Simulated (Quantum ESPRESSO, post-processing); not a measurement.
# 2H-MoSe2, 1 layer: a series in biaxial strain, part 2 of 2

Aim: how the results for 2H-MoSe2, 1 layer change with biaxial strain.

Quantum ESPRESSO 7.5; plane-wave DFT, PBE, GBRV ultrasoft pseudopotentials.

So far. Step 12 (Relaxation with pw.x, 3 %): The relaxation lowers the energy by 6 meV an atom.

### Step 13. Self-consistent run, 3 %

Contents of m7.scf.in:

```
&control
  prefix = 'm7.scf'
  outdir = './out'
  pseudo_dir = './pseudo'
  calculation = 'scf'
  tprnfor = .true.
/
&system
  ibrav = 0
  nat = 3
  ntyp = 2
  ecutwfc = 40
  ecutrho = 200
  occupations = 'smearing'
  smearing = 'fd'
  degauss = 0.002
  nbnd = 17
/
&electrons
  conv_thr = 1e-09
  mixing_beta = 0.4
  electron_maxstep = 120
  mixing_mode = 'plain'
/
ATOMIC_SPECIES
  Se  78.9710  se_pbe_v1.uspp.F.UPF
  Mo  95.9500  mo_pbe_v1.uspp.F.UPF
CELL_PARAMETERS angstrom
  3.41788514167000 0.00000000000000 0.00000000000000
  -1.70894257032000 2.95997535955000 0.00000000000000
  0.00000000000000 0.00000000000000 18.53106367400000
ATOMIC_POSITIONS crystal
  Se  0.333333333300 0.666666666700 0.411714045300
  Mo  0.000000000000 0.000000000000 0.500000000000
  Se  0.333333333300 0.666666666700 0.588285954700
K_POINTS automatic
  12 12 1 0 0 0
```

Run with:

```bash
$ OMP_NUM_THREADS=1 mpirun -n 4 pw.x -nk 4 -in m7.scf.in > m7.scf.out
```

The job ended after 11 s (4 MPI ranks of Arm Neoverse V1, shared host; peak memory 0.49 GiB; 45 s of CPU time).

Read from the output:

```
free energy                          : -3084.2673 eV
Fermi energy                         : 0.1845 eV
valence top, on the run's zero       : -0.3406 eV
conduction bottom, on the run's zero : 0.7665 eV
gap by band count                    : 1.107 eV
```

### Step 14. Ground state, 3 %

Level of this step: plane-wave DFT, PBE, PseudoDojo fully relativistic norm-conserving pseudopotentials (Quantum ESPRESSO 7.5).

m7.soc.in is the input of step 13 with these lines changed:

```diff
@@ -1,3 +1,3 @@
 &control
-  prefix = 'm7.scf'
+  prefix = 'm7.soc'
   outdir = './out'
@@ -11,4 +11,4 @@
   ntyp = 2
-  ecutwfc = 40
-  ecutrho = 200
+  ecutwfc = 78
+  ecutrho = 312
   occupations = 'smearing'
@@ -16,6 +16,8 @@
   degauss = 0.002
-  nbnd = 17
+  noncolin = .true.
+  lspinorb = .true.
+  nbnd = 52
 /
 &electrons
-  conv_thr = 1e-09
+  conv_thr = 1e-07
   mixing_beta = 0.4
@@ -25,4 +27,4 @@
 ATOMIC_SPECIES
-  Se  78.9710  se_pbe_v1.uspp.F.UPF
-  Mo  95.9500  mo_pbe_v1.uspp.F.UPF
+  Se  78.9710  Se.dojo-fr-pbe-0.4-standard.upf
+  Mo  95.9500  Mo.dojo-fr-pbe-0.4-standard.upf
 CELL_PARAMETERS angstrom
@@ -36,2 +38,2 @@
 K_POINTS automatic
-  12 12 1 0 0 0
+  6 6 1 0 0 0
```

Run with:

```bash
$ OMP_NUM_THREADS=1 mpirun -n 4 pw.x -nk 2 -in m7.soc.in > m7.soc.out
```

The job ended after 72 s (4 MPI ranks; peak memory 0.96 GiB).

Numbers from this step:

| Item | Value |
| --- | --- |
| free energy | -8511.0065 eV |
| Fermi energy | 0.9677 eV |
| valence top, on the run's zero | 0.4280 eV |
| conduction bottom, on the run's zero | 1.508 eV |
| gap by band count | 1.080 eV |

### Step 15. Relaxing the ions, 4 %

Level of this step: plane-wave DFT, PBE, GBRV ultrasoft pseudopotentials (Quantum ESPRESSO 7.5).

Contents of m8.relax.in:

```
&control
  prefix = 'm8.relax'
  outdir = './out'
  pseudo_dir = './pseudo'
  nstep = 40
  forc_conv_thr = 0.0003
  calculation = 'relax'
  tstress = .true.
/
&system
  ibrav = 0
  nat = 3
  ntyp = 2
  ecutwfc = 50
  ecutrho = 250
  occupations = 'smearing'
  smearing = 'fd'
  degauss = 0.002
/
&electrons
  conv_thr = 1e-09
  mixing_beta = 0.4
  electron_maxstep = 120
  mixing_mode = 'plain'
/
&ions
/
ATOMIC_SPECIES
  Se  78.9710  se_pbe_v1.uspp.F.UPF
  Mo  95.9500  mo_pbe_v1.uspp.F.UPF
CELL_PARAMETERS angstrom
  3.45106849256000 0.00000000000000 0.00000000000000
  -1.72553424576000 2.98871298440000 0.00000000000000
  0.00000000000000 0.00000000000000 18.53106367400000
ATOMIC_POSITIONS crystal
  Se  0.333333333300 0.666666666700 0.409929384600
  Mo  0.000000000000 0.000000000000 0.500000000000
  Se  0.333333333300 0.666666666700 0.590070615400
K_POINTS automatic
  12 12 1 0 0 0
```

Run with:

```bash
$ OMP_NUM_THREADS=1 mpirun -n 4 pw.x -nk 4 -in m8.relax.in > m8.relax.out
```

Run time: 76 s. Hardware: 4 MPI ranks; peak memory 0.63 GiB.

Relaxation path:

| step | energy less that of the first step (eV) | largest force (eV/Å) |
| --- | --- | --- |
| 1 | 0.0000 | 0.6399 |
| 2 | -0.0144 | 0.4533 |
| 3 | -0.0245 | 0.2399 |
| 4 | -0.0282 | 0.0104 |
| 5 | -0.0283 | 0.0003 |

The atoms that moved most (Å):

| atom | dx | dy | dz | length |
| --- | --- | --- | --- | --- |
| Se1 | 0.000 | 0.000 | 0.043 | 0.043 |
| Se3 | 0.000 | 0.000 | -0.043 | 0.043 |

The relaxed structure:

```xyz
3
Lattice="3.4511 0.0000 0.0000 -1.7255 2.9887 0.0000 0.0000 0.0000 18.5311" Properties=species:S:1:pos:R:3
Se    0.0000    1.9925    7.6397
Mo    0.0000    0.0000    9.2655
Se    0.0000    1.9925   10.8914
```

The relaxation lowers the energy by 9 meV an atom.

Read from the output:

- free energy: -3084.2312 eV
- Fermi energy: 0.0829 eV

### Step 16. Self-consistent run, 4 %

Contents of m8.scf.in:

```
&control
  prefix = 'm8.scf'
  outdir = './out'
  pseudo_dir = './pseudo'
  calculation = 'scf'
  tprnfor = .true.
/
&system
  ibrav = 0
  nat = 3
  ntyp = 2
  ecutwfc = 40
  ecutrho = 200
  occupations = 'smearing'
  smearing = 'fd'
  degauss = 0.002
  nbnd = 17
/
&electrons
  conv_thr = 1e-09
  mixing_beta = 0.4
  electron_maxstep = 120
  mixing_mode = 'plain'
/
ATOMIC_SPECIES
  Se  78.9710  se_pbe_v1.uspp.F.UPF
  Mo  95.9500  mo_pbe_v1.uspp.F.UPF
CELL_PARAMETERS angstrom
  3.45106849256000 0.00000000000000 0.00000000000000
  -1.72553424576000 2.98871298440000 0.00000000000000
  0.00000000000000 0.00000000000000 18.53106367400000
ATOMIC_POSITIONS crystal
  Se  0.333333333300 0.666666666700 0.412264464200
  Mo  0.000000000000 0.000000000000 0.500000000000
  Se  0.333333333300 0.666666666700 0.587735535800
K_POINTS automatic
  12 12 1 0 0 0
```

Run with:

```bash
$ OMP_NUM_THREADS=1 mpirun -n 4 pw.x -nk 4 -in m8.scf.in > m8.scf.out
```

Wall time 14 s (4 MPI ranks); peak memory 0.47 GiB; 57 s of CPU time.

This step gave:

| Item | Value |
| --- | --- |
| free energy | -3084.2168 eV |
| Fermi energy | 0.0839 eV |
| valence top, on the run's zero | -0.3786 eV |
| conduction bottom, on the run's zero | 0.5518 eV |
| gap by band count | 0.9305 eV |

### Step 17. Ground state, 4 %

Level of this step: plane-wave DFT, PBE, PseudoDojo fully relativistic norm-conserving pseudopotentials (Quantum ESPRESSO 7.5).

m8.soc.in is the input of step 16 with these lines changed:

```diff
@@ -1,3 +1,3 @@
 &control
-  prefix = 'm8.scf'
+  prefix = 'm8.soc'
   outdir = './out'
@@ -11,4 +11,4 @@
   ntyp = 2
-  ecutwfc = 40
-  ecutrho = 200
+  ecutwfc = 78
+  ecutrho = 312
   occupations = 'smearing'
@@ -16,6 +16,8 @@
   degauss = 0.002
-  nbnd = 17
+  noncolin = .true.
+  lspinorb = .true.
+  nbnd = 52
 /
 &electrons
-  conv_thr = 1e-09
+  conv_thr = 1e-07
   mixing_beta = 0.4
@@ -25,4 +27,4 @@
 ATOMIC_SPECIES
-  Se  78.9710  se_pbe_v1.uspp.F.UPF
-  Mo  95.9500  mo_pbe_v1.uspp.F.UPF
+  Se  78.9710  Se.dojo-fr-pbe-0.4-standard.upf
+  Mo  95.9500  Mo.dojo-fr-pbe-0.4-standard.upf
 CELL_PARAMETERS angstrom
@@ -36,2 +38,2 @@
 K_POINTS automatic
-  12 12 1 0 0 0
+  6 6 1 0 0 0
```

Run with:

```bash
$ OMP_NUM_THREADS=1 mpirun -n 4 pw.x -nk 2 -in m8.soc.in > m8.soc.out
```

Run time: 73 s. Hardware: 4 MPI ranks; peak memory 0.98 GiB; 4.9 min of CPU time.

Read from the output:

```
free energy                          : -8510.9580 eV
Fermi energy                         : 0.8181 eV
valence top, on the run's zero       : 0.3675 eV
conduction bottom, on the run's zero : 1.281 eV
gap by band count                    : 0.9130 eV
```

### Step 18. The series side by side

The series in one table, energies over the lowest:

| biaxial strain | energy (eV) | gap along the path (eV) | upper vacuum level over the valence top of the mesh (eV) | lower vacuum level over that top (eV) | gap with spin-orbit coupling (eV) |
| --- | --- | --- | --- | --- | --- |
| -4 % | 0.1398 | 1.398 | 5.145 | 5.145 | 1.311 |
| -3 % | 0.0770 | 1.458 | 5.185 | 5.185 | 1.369 |
| -2 % | 0.0336 | 1.517 | 5.229 | 5.229 | 1.424 |
| -1 % | 0.0083 | 1.554 | 5.275 | 5.275 | 1.447 |
| 0 % | 0.0000 | 1.453 | 5.323 | 5.323 | 1.346 |
| 1 % | 0.0076 | 1.358 | 5.375 | 5.375 | 1.249 |
| 2 % | 0.0304 | 1.269 | 5.428 | 5.428 | 1.161 |
| 3 % | 0.0674 | 1.107 | 5.401 | 5.401 | 1.08 |
| 4 % | 0.1178 | 0.9304 | 5.355 | 5.355 | 0.9128 |

### Step 19. A check by hand

A parabola through the energies within ±2 % has E = 80.05 eV × ε² -0.070 eV × ε; for the curvature, over A = 9.536 Å² this is 80.05 × 1/9.536 × 16.02 = 134 N/m.

### Step 20. Outcome

```yaml
c11_c12: 134 N/m
gap_along_the_path_at_minus_4_and_at_4: 1.40, 0.93 eV
upper_vacuum_level_over_the_valence_top_of_the_mesh_at_minus_4_and_at_4: 5.14, 5.35 eV
lower_vacuum_level_over_that_top_at_minus_4_and_at_4: 5.14, 5.35 eV
gap_with_spin_orbit_coupling_at_minus_4_and_at_4: 1.31, 0.91 eV
```

**Reading.** The series holds 9 members; C11 + C12: 134 N/m (PBE, GBRV ultrasoft). The energy is lowest near zero strain. From -4 % to 4 % the gap along the path goes from 1.40 to 0.93 eV by way of 1.55 at -1 %. From -4 % to 4 % the upper vacuum level over the valence top of the mesh goes from 5.14 to 5.35 eV by way of 5.43 at 2 %. From -4 % to 4 % the lower vacuum level over that top goes from 5.14 to 5.35 eV by way of 5.43 at 2 %. From -4 % to 4 % the gap with spin-orbit coupling goes from 1.31 to 0.91 eV by way of 1.45 at -1 %. Semilocal gaps are too small; the 1×1 cell can't ripple over many cells under compression as a free sheet would.

[Logs are printed without paths, hosts, clocks, repeated set-up lines and the standing remarks that a program may print on its own settings, such as how far it seeks lower states.]

[Hosts, paths, dates, database ids (printed as entryN), source tags and the programs' standing remarks are cut or masked in the printed files.]

[Maps of the electrostatic potential energy from the unnamed code leave out the sawtooth potential of an applied field or a dipole correction, so their vacuum need not be flat; planar profiles and work functions include it.]
